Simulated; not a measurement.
# Se (171 atoms): melt and quench, part 6 of 6

What local order forms when Se (171 atoms) is quenched by DFT dynamics?

Kohn-Sham DFT, PBE+D3(BJ), PAW (set soft_2, large core), plane waves.

The cell: 171 Se. Sampling is at Γ alone, for a cell whose shortest periodic width is 17 Å.

So far, density (g/cm³): step 5 (local order late in the run) 4.30; step 8 (distances and neighbours late in the run) 4.30; step 10 (distances and neighbours after relaxation) 4.48.

## 11. Single point of the relaxed cell

The electronic structure is read at the final geometry, in a run of its own.

Input file input.yaml:

```yaml
crystal:
  lattice:
    - [17.68435, 0.40203, -0.42293]
    - [0.40203, 17.39769, -0.12145]
    - [-0.42293, -0.12145, 16.30576]
  atoms:
    - { symbol: Se, position: [0.17573, 0.76204, 0.33717] }
    - { symbol: Se, position: [0.92295, 0.62328, 0.18841] }
    - { symbol: Se, position: [0.4897, 0.3162, 0.5856] }
    - { symbol: Se, position: [0.88053, 0.76729, 0.79364] }
    - { symbol: Se, position: [0.50535, 0.65753, 0.22176] }
    - { symbol: Se, position: [0.48447, 0.94726, 0.95976] }
    - { symbol: Se, position: [0.05951, 0.14906, 0.79437] }
    - { symbol: Se, position: [0.87745, 0.87081, 0.70223] }
    - { symbol: Se, position: [0.39776, 0.44463, 0.27417] }
    - { symbol: Se, position: [0.5679, 0.83121, 0.94723] }
    - { symbol: Se, position: [0.9447, 0.81199, 0.92184] }
    - { symbol: Se, position: [0.80441, 0.57571, 0.22524] }
    - { symbol: Se, position: [0.85082, 0.19151, 0.24244] }
    - { symbol: Se, position: [0.78802, 0.09747, 0.31168] }
    - { symbol: Se, position: [0.27163, 0.57368, 0.03547] }
    - { symbol: Se, position: [0.5156, 0.3937, 0.3269] }
    - { symbol: Se, position: [0.73049, 0.13616, 0.94271] }
    - { symbol: Se, position: [0.57902, 0.29295, 0.18551] }
    - { symbol: Se, position: [0.66725, 0.2855, 0.30464] }
    - { symbol: Se, position: [0.96769, 0.34574, 0.10322] }
    - { symbol: Se, position: [0.46091, 0.19011, 0.97488] }
    - { symbol: Se, position: [0.09118, 0.13441, 0.18992] }
    - { symbol: Se, position: [0.07789, 0.84488, 0.53844] }
    - { symbol: Se, position: [0.34868, 0.10948, 0.23836] }
    - { symbol: Se, position: [0.16246, 0.58552, 0.49866] }
    - { symbol: Se, position: [0.73336, 0.31582, 0.50068] }
    - { symbol: Se, position: [0.68636, 0.48625, 0.63681] }
    - { symbol: Se, position: [0.37368, 0.8169, 0.66335] }
    - { symbol: Se, position: [0.23187, 0.87821, 0.3827] }
    - { symbol: Se, position: [0.66417, 0.21795, 0.56458] }
    - { symbol: Se, position: [0.36372, 0.92122, 0.22232] }
    - { symbol: Se, position: [0.78502, 0.10509, 0.50547] }
    [... 133 atom lines left out ...]
    - { symbol: Se, position: [0.96492, 0.06108, 0.82946] }
    - { symbol: Se, position: [0.16964, 0.05114, 0.69494] }
    - { symbol: Se, position: [0.2004, 0.78899, 0.54876] }
    - { symbol: Se, position: [0.11186, 0.67937, 0.99555] }
    - { symbol: Se, position: [0.28734, 0.45263, 0.89762] }
    - { symbol: Se, position: [0.45825, 0.52158, 0.54282] }
kpoints:
  mp_grid: { grid: [1, 1, 1] }
hamiltonian:
  xc: pbe
  pseudopotentials: { kind: paw, core: large }
  dispersion: d3bj
scf:
  occupations: { method: fermi_dirac, width: 0.05 }
output:
  forces: true
  stress: true
  populations: intrinsic
  dos:
    method: { smearing: { sigma: 0.1 } }
    de: 0.1
    projected: { site_lists: { Se: [Se] } }
  eigenvalues: true
  write_density: true
  write_potential: true
  volumetric_format: npy
```

Started as:

```sh
> dft run input.yaml --threads 32 --pin off --max-ram 92160MiB --backend cuda --events-out ev --progress --plain --runs-dir out --max-vram 78GiB
```

Numbers of over 12 decimals in the logs are rounded to 6 here.

What it wrote:

```text
[...]
GPU FFT provider: cuFFT
GPU libraries: cuBLAS 13.8.1, cuFFT 12.4.0, cuSOLVER 12.3.2
[...]
Crystal: 171 atoms, lattice volume = 5010.775 Å³
Basis set: ecut = 420 eV, 97977 PW (Γ), exchange–correlation on 240×240×240 points (8 copies of the dense FFT grid, shifted against one another)
Bands: 684, of which v1, the nominal top of the filled ones, is band 513 counted from 1 (512 counted from 0)
Symmetry: 1 space group operations
[...]
k-points: 1
[...]
GPU buffer pool allocated for 1728000 grid points (all kernels)
[...]
SCF iter   1: F=—  HF=-440916.684960 eV  |F-HF|=—  |Δ(HF+E_count)|=         —  Δρ=2.81e-2  dr2=3.03e1  ethr=3.10e-3  ⟨swp⟩=7.0  Hψ=3544  notcnv=0  defer=27
[...]
SCF iter  13: F=-440909.100541 eV  HF=-440909.100541 eV  |F-HF|=2.31e-8  |Δ(HF+E_count)|=   1.17e-7  Δρ=5.97e-7  dr2=4.94e-8  ethr=9.75e-12  ⟨swp⟩=24.0  Hψ=9637  notcnv=0
SCF 1 converged in 13 iterations: F = -440909.100541 eV  dr2 = 4.94e-8
[...]
SCF converged after 13 iterations
Free energy (F): -440909.100541 eV
[...]
Internal energy: -440909.097050 eV  (E = F + TS)
E sigma→0 (E₀):  -440909.098796 eV
Entropy (-TS):   -0.003491 eV (-0.020 meV/atom)
Fermi energy:    4.468854 eV
[...]
--- Forces (eV/Å), atoms counted from 1 ---
[... 171 lines of forces left out ...]
  max |Σ_I F_I| component: 1.09e-5 eV/Å
--- Stress (GPa, compression-positive) ---
        0.012128      -0.000183      -0.009428
       -0.000183       0.008720       0.006959
       -0.009428       0.006959      -0.003678
  P = ⅓ Tr σ = 0.0057 GPa (0.057 kbar)
--- Band table (eV) ---
[... left out ...]
--- intrinsic populations: 171 sites ---
  site symbol       q [e]
[... 171 lines, one an atom, left out ...]
  spilling = 0.000000 (of n_electrons = 1026.000000)
```

Run time: 3.8 s. Hardware: 1 × NVIDIA GB200 with 32 threads of Arm Neoverse V2, shared host; peak memory 1.6 GiB.

That memory is the host's; the program planned up to 11.4 GiB on the GPU.

Numbers from this run:

| Quantity | Value |
| --- | --- |
| free energy | -440909.1005 eV |
| free energy per atom | -2578.4158 eV/atom |
| SCF cycles | 13 |
| pressure | 0.005724 GPa |
| r.m.s. force component | 0.00933 eV/Å |
| longest force | 0.05002 eV/Å |
| Fermi energy | 4.469 eV |
| gap (highest filled to lowest empty level) | 0.6225 eV |

Intrinsic-atomic-orbital charges by element and coordination:

```csv
element,coordination,atoms,mean charge (e),spread,least,most
Se,all,171,0,0.0488,-0.262,0.266
Se,1,2,-0.232,0.03,-0.262,-0.202
Se,2,167,-3.0e-4,0.0313,-0.0887,0.0826
Se,3,2,0.260,0.0062,0.253,0.266
```

Density of states as counts of states in windows of 1 eV (from the Fermi level), total and some projections:

```csv
from (eV),to (eV),total,Se p,Se s
-17,-16,11.1,1.1,9.9
-16,-15,85.9,11.2,74.3
-15,-14,55.4,8.5,46.5
-14,-13,44.7,7.6,36.9
-13,-12,46.1,7.9,37.9
-12,-11,58.1,9.0,48.9
-11,-10,40.8,5.0,35.6
-10,-7,0.0,0.0,0.0
-7,-6,26.7,25.6,0.7
-6,-5,126.9,120.6,5.0
-5,-4,124.0,113.9,9.0
-4,-3,82.6,75.1,6.7
-3,-2,124.2,117.3,5.2
-2,-1,145.8,139.0,4.4
-1,0,53.6,51.5,1.4
0,1,54.8,47.9,4.2
1,2,132.2,116.3,7.5
```

Not all projections were asked for or kept, so they needn't add up to the total.

The levels nearest the highest filled one (over half full), pooled over k-points and spins:

```csv
level less the highest filled one (eV),occupation
-0.272,2
-0.247,2
-0.216,2
-0.191,2
-0.112,2
0,2.00
0.623,0.004
0.748,0
0.800,0
0.838,0
0.858,0
0.890,0
```

Intrinsic-atomic-orbital charges run from -0.26 to +0.27 e. The largest share in the top eV of filled states is Se p (97 % of the projected weight), and in the lowest eV of empty states Se p (92 % of the projected weight).

A closer look about Se141, which has 3 bonded neighbours where the commonest count for Se is 2: 13 atoms, nearest first, numbered in the order of the input, with positions taken from that point.

```
 atom      x      y      z  distance (Å)  bonds  intrinsic-atomic-orbital charge (e)
Se141   0.00   0.00   0.00          0.00      3                                 0.27
 Se83   0.31  -1.45   1.90          2.41      2                                -0.01
Se158  -2.48  -0.01   0.21          2.49      2                                 0.00
 Se90   1.16   1.93   1.21          2.56      2                                 0.00
Se115   3.06  -1.29  -0.55          3.36      2                                -0.02
Se132   0.04   2.96  -1.63          3.38      2                                 0.00
 Se45  -0.62  -2.67  -2.38          3.63      2                                 0.00
Se144  -3.05   1.98  -0.86          3.74      2                                 0.07
 Se60   2.38   2.41  -1.73          3.80      2                                -0.03
 Se35   2.21   0.84   3.00          3.82      2                                 0.07
 Se57  -1.72  -2.79   2.11          3.90      2                                 0.00
 Se17  -0.02  -3.92  -0.33          3.93      2                                -0.07
 Se88  -1.17   0.55  -3.73          3.95      2                                -0.02
```

The column of bonds counts only the pairs Se-Se within 2.71 Å; other neighbours, such as metal atoms beside each other in a compound, aren't counted, and periodic images can show an atom twice.

## 12. Results

```json
{
  "mean temperature, second half (liquid at 1200 K)": "1179 K",
  "temperature swing, second half (liquid at 1200 K)": "51.83 K",
  "mean pressure, second half (liquid at 1200 K)": "0.4165 GPa",
  "slope of the conserved energy against time, by least squares (liquid at 1200 K)": "-0.1128 meV/atom/ps",
  "mean temperature, second half (held at 300 K)": "320.1 K",
  "temperature swing, second half (held at 300 K)": "13.48 K",
  "slope of the conserved energy against time, by least squares (held at 300 K)": "-0.0606 meV/atom/ps",
  "energy change in the relaxation (cell and atoms relaxed)": "-62.53 meV/atom",
  "r.m.s. displacement (cell and atoms relaxed)": "1.013 Å",
  "largest displacement (cell and atoms relaxed)": "2.542 Å",
  "free energy per atom": "-2578.4158 eV/atom",
  "density": "4.475 g/cm³",
  "pressure": "0.005724 GPa",
  "r.m.s. force component": "0.00933 eV/Å",
  "gap (highest filled to lowest empty level)": "0.6225 eV",
  "wall time of the 7 DFT runs": "32 min"
}
```

In words: Melting at 1600 K: by the end of the lags followed (0.20 ps), the atoms have a mean square displacement of 0.88 Å², too little over such short lags to show that the memory of the start is lost. Liquid at 1200 K: by the end of the lags followed (0.27 ps), the atoms have a mean square displacement of 1.4 Å², too little over such short lags to show that the memory of the start is lost. Liquid at 1200 K: the potential energy still drifts by -8 meV/atom between the last two quarters, so the cell isn't at equilibrium and its averages are those of a relaxing fluid. Quench from 1200 to 300 K: the potential energy falls by 149 meV/atom from the first block (1188 K) to the last (387 K); harmonic vibrations alone would give 103 meV/atom, and the rest comes from structural change and anharmonicity. Held at 300 K: counting bonds as in the table, 95 % of Se atoms have 2 bonded neighbours. Cell and atoms relaxed: the relaxation changed the energy by -62.5 meV/atom, and atoms moved by 1.0 Å r.m.s., 2.5 Å at most.

Cell and atoms relaxed: by these cutoffs 98 % of Se atoms have 2 bonded neighbours. Filled and empty levels are parted by 0.623 eV (at Γ alone); a semilocal functional tends to put such gaps too low. In a disordered cell it changes from sample to sample, and tail or defect levels can set it.

**Limits.** The cell was cooled in DFT dynamics at 536 K/ps, far faster than any laboratory quench, so it likely holds more defects and strain than a real glass.

Calculation beside experiment:

| quantity | measured | this cell | difference | method of the measurement |
| --- | --- | --- | --- | --- |
| optical gap, glass | 2.15 eV | 0.623 eV | -1.53 eV | optical transmittance, Tauc plot |

The structures come from short DFT dynamics in a small cell, at a density set beforehand until any relaxation of the cell. An optical gap and a spacing of Kohn–Sham levels are different quantities.

[Logs are printed without paths, hosts, clocks, repeated set-up lines and the standing remarks that a program may print on its own settings, such as how far it seeks lower states.]

[Hosts, paths, dates, database ids (printed as entryN), source tags and the programs' standing remarks are cut or masked in the printed files.]
